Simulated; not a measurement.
# Simulated STM of Pd(100)-c(2x2)-P, top site, part 2 of 2

Wanted: filled- and empty-state images of Pd(100)-c(2x2)-P, top site.

Plane-wave DFT, PBE, built-in PAW (the session's first sound run).

So far. Step 2 (Relaxation): The work function of the upper face is 5.19 eV. Step 3 (Band densities for the images): Over the biases and setpoints the corrugation runs from 0.27 to 0.48 Å.

**5. Varying the input: efield.ramp_width = 0.04**

Another changed input: it repeats the earlier run that gave the images with efield.ramp_width from 0.06 to 0.04; its output block differs too.

Input file input.yaml:

```yaml
crystal:
  lattice:
    - [3.89, 0.0, 0.0]
    - [0.0, 3.89, 0.0]
    - [0.0, 0.0, 25.3437176007]
  atoms:
    - { symbol: Pd, position: [0.0, 0.5, 0.3353888381] }
    - { symbol: Pd, position: [0.5, 0.0, 0.3353888381] }
    - { symbol: Pd, position: [0.0, 0.0, 0.4121336958] }
    - { symbol: Pd, position: [0.5, 0.5, 0.4121336958] }
    - { symbol: Pd, position: [0.0, 0.5, 0.4916361552] }
    - { symbol: Pd, position: [0.5, 0.0, 0.4916361552] }
    - { symbol: Pd, position: [0.0, 0.0, 0.5642947782] }
    - { symbol: Pd, position: [0.5, 0.5, 0.6124924033] }
    - { symbol: P, position: [0.0, 0.0, 0.6481572827] }
kpoints:
  mp_grid: { grid: [16, 16, 1] }
hamiltonian:
  xc: pbe
scf:
  occupations: { method: fermi_dirac, width: 0.05 }
  convergence: { dr2_threshold: 1.0e-09 }
  n_extra_bands: 20
efield:
  axis: 3
  dipole_correction: true
  ramp_position: 0.97
  ramp_width: 0.04
output:
  band_densities: [{ e_range: [-1.0, 0] }, { e_range: [0, 1.0] }]
  write_potential: true
  write_density: true
  volumetric_format: npy
```

Run with:

```sh
dft run input.yaml --threads 4 --pin off --max-ram 6144MiB --backend cpu --events-out ev --progress --plain --runs-dir out
```

The job ended after 72 s (4 threads of Arm Neoverse V1, shared host; peak memory 2.1 GiB; 4.7 min of CPU time).

Numbers from this step:

```yaml
dipole_along_the_normal: -0.006187 e·Å
step_between_the_vacuum_levels: 0.07398 eV
```

Tip height over the top atom over a1 and a2. Constant current at the density 1.792e-05 e/Å^3, sample bias -1 V.

Ten even steps from '_' (3.28 Å) to '@' (3.72 Å):
```
@@@@@@@@%%%%####**++==----::::----==++**####%%%%@@@@@@
@@@@@@@@%%%%##****++==----::::----==++****##%%%%@@@@@@
@@@@@@%%%%####**++====--::::::::--====++**####%%%%@@@@
@@%%%%%%%%##****++==----::::::::----==++****##%%%%%%%%
%%%%%%######**++====--::::::::::::--====++**######%%%%
########****++++==----::::....::::----==++++****######
####******++++==----::::........::::----==++++******##
******++++====----::::............::::----====++++****
++++++======----::::....________....::::----======++++
========------::::....____________....::::------======
----------::::::....________________....::::::--------
------::::::::....____________________....::::::::----
--::::::::::......____________________......::::::::::
--::::::::::......____________________......::::::::::
------::::::::....____________________....::::::::----
----------::::::....________________....::::::--------
========------::::....____________....::::------======
++++++======----::::....________....::::----======++++
******++++====----::::............::::----====++++****
####******++++==----::::........::::----==++++******##
########****++++==----::::....::::----==++++****######
%%%%%%######**++====--::::::::::::--====++**######%%%%
@@%%%%%%%%##****++==----::::::::----==++****##%%%%%%%%
@@@@@@%%%%####**++====--::::::::--====++**####%%%%@@@@
@@@@@@@@%%%%##****++==----::::----==++****##%%%%@@@@@@
@@@@@@@@%%%%####**++==----::::----==++**####%%%%@@@@@@
@@@@@@@@@@%%####**++==------------==++**####%%@@@@@@@@
```
Columns: a1 from 0 to 0.963; rows upwards: a2 from 0 to 0.963.

Tip height over the top atom over a1 and a2. Constant current at the density 3.314e-05 e/Å^3, sample bias +1 V.

Ten even steps from '_' (3.36 Å) to '@' (3.65 Å):
```
@@@@@@@@%%%%####**++====--------====++**####%%%%@@@@@@
@@@@@@@@%%%%##****++==------------==++****##%%%%@@@@@@
@@@@@@%%%%####**++++==------------==++++**####%%%%@@@@
%%%%%%%%%%##****++====--::::::::--====++****##%%%%%%%%
%%%%%%####****++++==----::::::::----==++++****####%%%%
########****++++==----::::::::::::----==++++****######
####******++++==----::::........::::----==++++******##
******++++++==----::::............::::----==++++++****
++++++++====----::::......____......::::----====++++++
==========----::::....____________....::::----========
====--------::::....________________....::::--------==
--------::::::......________________......::::::------
--------::::::....____________________....::::::------
--------::::::....____________________....::::::------
--------::::::......________________......::::::------
====--------::::....________________....::::--------==
==========----::::....____________....::::----========
++++++++====----::::......____......::::----====++++++
******++++++==----::::............::::----==++++++****
####******++++==----::::........::::----==++++******##
########****++++==----::::::::::::----==++++****######
%%%%%%####****++++==----::::::::----==++++****####%%%%
%%%%%%%%%%##****++====--::::::::--====++****##%%%%%%%%
@@@@@@%%%%####**++++==------------==++++**####%%%%@@@@
@@@@@@@@%%%%##****++==------------==++****##%%%%@@@@@@
@@@@@@@@%%%%####**++====--------====++**####%%%%@@@@@@
@@@@@@@@%%%%####**++====--------====++**####%%%%@@@@@@
```
Columns: a1 from 0 to 0.963; rows upwards: a2 from 0 to 0.963.

```
                                    quantity   this run  earlier run  difference
              work function, upper face (eV)      5.190        5.190      2.3e-5
              work function, lower face (eV)      5.116        5.116     -2.5e-5
               dipole along the normal (e·Å)  -0.006187    -0.006182     -4.7e-6
                decay constant at -1 V (Å⁻¹)      1.348        1.348      8.0e-7
corrugation at -1 V, setpoint from 3.5 Å (Å)     0.4373       0.4373     -1.3e-7
                decay constant at +1 V (Å⁻¹)      1.239        1.239      6.7e-6
corrugation at +1 V, setpoint from 3.5 Å (Å)     0.2842       0.2841      2.7e-5
```

Nothing in the table moves by 0.01 in its unit (for the dipole 0.5 % and 5e-5 e·Å).

**6. Results**

| Quantity | Value |
| --- | --- |
| work function | 5.19 eV |
| filled states, sample bias -0.3 V, setpoint the mean density at 3.5 Å | corrugation 0.46 Å, highest over P |
| filled states, sample bias -1 V, setpoint the mean density at 3.5 Å | corrugation 0.44 Å, highest over P |
| filled states, sample bias -2 V, setpoint the mean density at 3.5 Å | corrugation 0.32 Å, highest over P |
| empty states, sample bias +0.3 V, setpoint the mean density at 3.5 Å | corrugation 0.27 Å, highest over P |
| empty states, sample bias +1 V, setpoint the mean density at 3.5 Å | corrugation 0.28 Å, highest over P |
| empty states, sample bias +2 V, setpoint the mean density at 3.5 Å | corrugation 0.48 Å, highest over P |

The bright spots lie over P in the filled states and over P in the empty states, with corrugations from 0.27 to 0.48 Å. Between 3 and 5 Å the density falls as exp(−2κz) with κ from 1.15 to 1.39 Å⁻¹, so the current drops by a factor of 10 to 16 per ångström. The Tersoff-Hamann model takes an s-wave tip and leaves out forces between tip and sample. The in-plane cell was held at the value typed in, not relaxed. Spin-orbit coupling is left out, which matters for the bands of elements this heavy.

[Logs are printed without paths, hosts, clocks, repeated set-up lines and the standing remarks that a program may print on its own settings, such as how far it seeks lower states.]

[Hosts, paths, dates, database ids (printed as entryN), source tags and the programs' standing remarks are cut or masked in the printed files.]
